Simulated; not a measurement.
# WSO (2H monolayer (Janus)): the gap up the ladder of methods, part 2 of 2

Wanted: a ladder of band gaps for WSO (2H monolayer (Janus)), from density functionals to G0W0.

Density functionals, hybrids and G0W0, plane waves, PAW. Known limits of the many-body steps: finite bands, screening cutoff and k mesh; no spin-orbit coupling in G0W0; screening cutoff under 40 eV in some runs; crude mesh.

So far. Step 5 (HSE06 on the 6×6×1 mesh): Over mesh and listed points the gap is 2.139 eV, from k = Γ to k = (0.333, 0.333, 0.000). The least direct gap found is 3.117 eV, at k = (0.050, 0.000, 0.000). HSE06 against PBE: 2.139 − 1.553 = +0.586 eV. The runs also differ in mesh (9×9×1 and 6×6×1), so how much of this comes from the functional alone is not known. The program's warnings for this run: metallic iterate; xc potential rough in thin density.

In doubt: masses and optical values from hybrid runs of this build are listed as unsure, which bears on the screening that GW takes from such a start.

### 7. G0W0@PBE, 6×6×1 mesh, 436 empty bands, screening to 90 eV, PAW set soft_1 files

G0W0 replaces the xc potential by a self-energy built once from the orbitals of the start. Levels are corrected in the window of bands that the input names, at points of the mesh.

This step: G0W0 on PBE, plane waves, PAW; PAW set soft_1.

File input.yaml:

```yaml
crystal:
  lattice:
    - [3.0054232082, 0.0, 0.0]
    - [-1.5027116041, 2.6027728474, 0.0]
    - [0.0, 0.0, 28.8]
  atoms:
    - { symbol: W, position: [0.3333333333, 0.6666666667, 0.5081420806] }
    - { symbol: O, position: [0.6666666667, 0.3333333333, 0.5486219072] }
    - { symbol: S, position: [0.6666666667, 0.3333333333, 0.4513780928] }
  periodic: [true, true, false]
kpoints:
  mp_grid: { grid: [6, 6, 1] }
hamiltonian:
  xc: pbe
  pseudopotentials: { kind: paw, paw: { folder: soft_1 } }
scf:
  occupations: { method: fixed }
  convergence: { dr2_threshold: 1.0e-10 }
gw:
  n_empty_bands: 436
  ecut_chi: 90.0
  qp_bands: [v2, c2]
  qp_kpoints: band_edges
  screening: { model: contour_deformation }
```

The run is started by

```
$ dft run input.yaml --threads 4 --pin off --max-ram 17510MiB --backend cpu --events-out ev --progress --plain --runs-dir out
```

Numbers of over 12 decimals in the logs are rounded to 6 here.

What it wrote:

```text
[...]
Crystal: 3 atoms, lattice volume = 225.286 Å³
Basis set: ecut = 420 eV, 4249 PW (Γ)
Bands: 17, of which v1, the nominal top of the filled ones, is band 13 counted from 1 (12 counted from 0)
Symmetry: 6 space group operations
[...]
k-points: 7 of 36 (time reversal used)
[...]
1    15     -3.3060   -16.0770    -3.7308   -20.5565  0.7316    -2.5428    -2.5574  root
[...]
6    12     -8.8183   -22.6662     3.6843   -18.5404  0.6971    -9.2656    -9.2598  root
     6    13     -6.5573   -20.0562     0.8984   -18.8674  0.7419    -6.8493    -6.8477  root
     6    14     -4.0577   -16.2960    -3.7113   -20.6418  0.7397    -3.4142    -3.4234  root
     6    15     -2.4784   -13.5900    -4.3247   -18.6833  0.7332    -1.6905    -1.7098  root
[key lines of the parts left out:]
SCF converged after 15 iterations
Free energy (F): -11856.779041 eV
Fermi energy:    -5.611191 eV
```

The job ended after 93 s (4 threads of Intel Xeon 6975P-C (Granite Rapids), shared host; peak memory 3.5 GiB).

This step gave:

```
bands summed                                    : 449
plane waves in the screening matrix             : 447
G0W0 gap over the corrected points              : 2.393 eV
k of the valence top                            : 0, 0, 0
k of the conduction bottom                      : 0.3333, 0.3333, 0
starting gap on the mesh                        : 1.553 eV
Z at the valence top                            : 0.7346
Z at the conduction bottom                      : 0.7397
least direct G0W0 gap over the corrected points : 3.358 eV
```

Over all 7 irreducible mesh points the G0W0 gap is 2.393 eV, from k = Γ to k = (0.333, 0.333, 0.000). The PBE gap of this run on the mesh is 1.553 eV. The two states that bound the G0W0 gap lie that far apart at the start, so the correction of the gap is 2.393 − 1.553 = +0.840 eV. The program's warnings for this run: metallic iterate.

### 8. G0W0@HSE06, 6×6×1 mesh, 202 empty bands, screening to 54 eV, PAW set soft_1 files

This step: G0W0 on HSE06, plane waves, PAW; PAW set soft_1.

Changes to input.yaml since step 7:

```diff
@@ -13,3 +13,3 @@
 hamiltonian:
-  xc: pbe
+  xc: hse06
   pseudopotentials: { kind: paw, paw: { folder: soft_1 } }
@@ -17,6 +17,5 @@
   occupations: { method: fixed }
-  convergence: { dr2_threshold: 1.0e-10 }
 gw:
-  n_empty_bands: 436
-  ecut_chi: 90.0
+  n_empty_bands: 202
+  ecut_chi: 54.0
   qp_bands: [v2, c2]
```

What it wrote:

```text
[...]
Crystal: 3 atoms, lattice volume = 225.286 Å³
Basis set: ecut = 420 eV, 4249 PW (Γ)
Bands: 17, of which v1, the nominal top of the filled ones, is band 13 counted from 1 (12 counted from 0)
Symmetry: 6 space group operations
[...]
k-points: 7 of 36 (time reversal used)
[...]
1    14     -3.3788   -14.0694    -3.3302   -18.1552  0.7765    -2.6130    -2.6232  root
     1    15     -3.1127   -15.7876    -3.3521   -19.9822  0.7680    -2.2567    -2.2701  root
[...]
6    12     -9.8824   -22.3324     3.4279   -19.2064  0.7401    -9.5824    -9.5806  root
     6    13     -7.1424   -19.9428     1.0294   -19.1126  0.7761    -6.9438    -6.9433  root
     6    14     -4.0073   -16.1486    -3.2794   -20.2244  0.7751    -3.2003    -3.2109  root
     6    15     -2.1376   -13.1082    -3.8927   -17.7275  0.7699    -1.3996    -1.4111  root
[key lines of the parts left out:]
Free energy (F): -11857.797653 eV
Fermi energy:    -6.146527 eV
```

Run time: 73 s. Hardware: 4 threads; peak memory 2.6 GiB.

Numbers from this step:

* bands summed: 215
* plane waves in the screening matrix: 197
* G0W0 gap over the corrected points: 2.684 eV
* k of the valence top: 0, 0, 0
* k of the conduction bottom: 0.3333, 0.3333, 0
* starting gap on the mesh: 2.139 eV
* Z at the valence top: 0.7724
* Z at the conduction bottom: 0.7751
* least direct G0W0 gap over the corrected points: 3.732 eV

Over all 7 irreducible mesh points the G0W0 gap is 2.684 eV, from k = Γ to k = (0.333, 0.333, 0.000). The HSE06 gap of this run on the mesh is 2.139 eV. The two states that bound the G0W0 gap lie that far apart at the start, so the correction of the gap is 2.684 − 2.139 = +0.545 eV. G0W0@HSE06 against G0W0@PBE with 215 bands (a further run, in the table below): 2.684 − 2.436 = +0.248 eV, with the same mesh, files and cutoffs, and both edges at the same k points. The program's warnings for this run: metallic iterate.

### 9. The ladder

Each gap is the least one over the points named; times are wall times on shared hosts, not benchmarks. A G0W0 time includes the run's own self-consistent start. Runs with listed points see these and the mesh alone, so an edge that moves elsewhere is missed. Rows marked * are further runs, not shown as steps, whose inputs differ from the G0W0 step on the same start in the columns given; solver thresholds can differ too.

```tsv
level	mesh	files, cutoff	bands summed, screening	points	gap (eV)	valence top	conduction bottom	least direct gap (eV)	time
PBE	9×9×1	soft_1 PAW, 420 eV	-	mesh and path	1.553	Γ	(0.333, 0.333, 0.000)	2.327	2.7 s
PBE+SOC	9×9×1	soft_1 PAW, 420 eV	-	mesh and path	1.520	Γ	(0.333, 0.333, 0.000)	2.183	13 s
r2SCAN	9×9×1	soft_1 PAW, 500 eV	-	mesh and listed points	1.660	Γ	(0.333, 0.333, 0.000)	2.538	3.9 s
HSE06	6×6×1	soft_1 PAW, 420 eV	-	mesh and listed points	2.139	Γ	(0.333, 0.333, 0.000)	3.117	26 s
PBE0	6×6×1	soft_1 PAW, 420 eV	-	mesh and listed points	2.820	Γ	(0.333, 0.333, 0.000)	3.819	26 s
G0W0@PBE*	6×6×1	soft_1 PAW, 420 eV	84, 27 eV	all 7 irreducible mesh points	2.633	Γ	(0.333, 0.333, 0.000)	3.456	6.7 s
G0W0@PBE*	6×6×1	soft_1 PAW, 420 eV	215, 54 eV	all 7 irreducible mesh points	2.436	Γ	(0.333, 0.333, 0.000)	3.375	19 s
G0W0@PBE	6×6×1	soft_1 PAW, 420 eV	449, 90 eV	all 7 irreducible mesh points	2.393	Γ	(0.333, 0.333, 0.000)	3.358	93 s
G0W0@PBE*	6×6×1	soft_1 PAW, 420 eV	815, 135 eV	all 7 irreducible mesh points	2.406	Γ	(0.333, 0.333, 0.000)	3.364	5.3 min
G0W0@PBE*	9×9×1	soft_1 PAW, 420 eV	215, 54 eV	10 of 12 irreducible mesh points	2.438	Γ	(0.333, 0.333, 0.000)	3.363	59 s
G0W0@PBE*	3×3×1	soft_1 PAW, 420 eV	215, 54 eV	all 3 irreducible mesh points	2.293	Γ	(0.333, 0.333, 0.000)	3.215	5.2 s
G0W0@HSE06	6×6×1	soft_1 PAW, 420 eV	215, 54 eV	all 7 irreducible mesh points	2.684	Γ	(0.333, 0.333, 0.000)	3.732	73 s
```

### 10. Summary of results

```json
{
  "PBE, over mesh and path": "1.553 eV",
  "PBE+SOC, over mesh and path": "1.520 eV",
  "r2SCAN, over mesh and listed points": "1.660 eV",
  "HSE06, over mesh and listed points": "2.139 eV",
  "PBE0, over mesh and listed points": "2.820 eV",
  "G0W0@PBE (449 bands, 6×6×1), over all 7 irreducible mesh points": "2.393 eV",
  "G0W0@HSE06, over all 7 irreducible mesh points": "2.684 eV",
  "known limits": "finite bands, screening cutoff and k mesh; no spin-orbit coupling in G0W0; screening cutoff under 40 eV in some runs; crude mesh"
}
```

What this shows: The rows run from 1.520 eV (PBE+SOC) to 2.820 eV (PBE0). They differ in mesh, plane-wave cutoff, bands and screening cutoff of G0W0 and the points over which the gap was sought as well as in level, so only pairs that share these are like for like. PBE+SOC against PBE: 1.520 − 1.553 = −0.033 eV, with the same mesh, set of files (read in its fully relativistic form for the spin-orbit run) and cutoff, and both edges at the same k points. PBE0 against HSE06: 2.820 − 2.139 = +0.681 eV, with the same mesh, files and cutoff, and both edges at the same k points. G0W0@HSE06 against G0W0@PBE with 215 bands: 2.684 − 2.436 = +0.248 eV, with the same mesh, files and cutoffs, and both edges at the same k points. G0W0@PBE (449 bands, 6×6×1) moves the gap of its own start on the mesh by 2.393 − 1.553 = +0.840 eV, between the same two levels. Both edges that PBE shows over mesh and path lie at k points where levels were corrected. Levels at other points were not corrected, so a lower G0W0 gap elsewhere in the zone is not ruled out. G0W0@HSE06 moves the gap of its own start on the mesh by 2.684 − 2.139 = +0.545 eV, between the same two levels. Both edges that HSE06 shows over mesh and listed points lie at k points where levels were corrected. Levels at other points were not corrected, so a lower G0W0 gap elsewhere in the zone is not ruled out. What spin-orbit coupling does to the G0W0 levels was not computed, so no sum with the G0W0 gap is formed. For G0W0@PBE: from 84 bands and 27 eV to 815 bands and 135 eV the gap moves by 2.406 − 2.633 = −0.227 eV (rung by rung 2.633, 2.436, 2.393, 2.406 eV); bands and screening cutoff rise together, so their parts are not told apart. The gap turns back along the series (2.633, 2.436, 2.393, 2.406 eV), so no line is drawn and the limit is not known. The other G0W0 rows are shown at one basis each (215 bands), so their distance from the limit is not known here. With the 9×9×1 mesh in place of the 6×6×1 mesh and all else as in the G0W0@PBE row with 215 bands, the gap differs by 2.438 − 2.436 = +0.002 eV, and that of the start by 1.553 − 1.553 = +0.000 eV. With the 3×3×1 mesh in place of the 6×6×1 mesh and all else as in the G0W0@PBE row with 215 bands, the gap differs by 2.293 − 2.436 = −0.143 eV, and that of the start by 1.564 − 1.553 = +0.011 eV. For G0W0@PBE (449 bands, 6×6×1): the program's warnings for this run: metallic iterate. For G0W0@HSE06: the program's warnings for this run: metallic iterate. For the further run with 84 bands on the 6×6×1 mesh, the program warns: metallic iterate. For the further run with 215 bands on the 6×6×1 mesh, the program warns: metallic iterate. For the further run with 815 bands on the 6×6×1 mesh, the program warns: metallic iterate. For the further run with 215 bands on the 9×9×1 mesh, the program warns: metallic iterate. For the further run with 215 bands on the 3×3×1 mesh, the program warns: metallic iterate. The G0W0 runs are scalar-relativistic. G0W0 is shown with one set of atomic data (soft_1 PAW), so the error from the files is not known here. A screening cutoff under 40 eV is crude: G0W0@PBE with 84 bands at 27 eV. The 3×3×1 mesh is crude for this cell: the images of its supercell lie only 9 Å apart.

[Paths, hosts, dates, memory and timing lines, banners, echoed tables and standing remarks are left out of the program output.]

[Logs are printed without paths, hosts, clocks, repeated set-up lines and the standing remarks that a program may print on its own settings, such as how far it seeks lower states.]

[Runs of the session that timed out or met a known fault of the program may be left out.]

[Cells called generated may have been cut or substituted from an entry of the Crystallography Open Database or the Materials Project.]

[Hosts, paths, dates, database ids (printed as entryN), source tags and the programs' standing remarks are cut or masked in the printed files.]
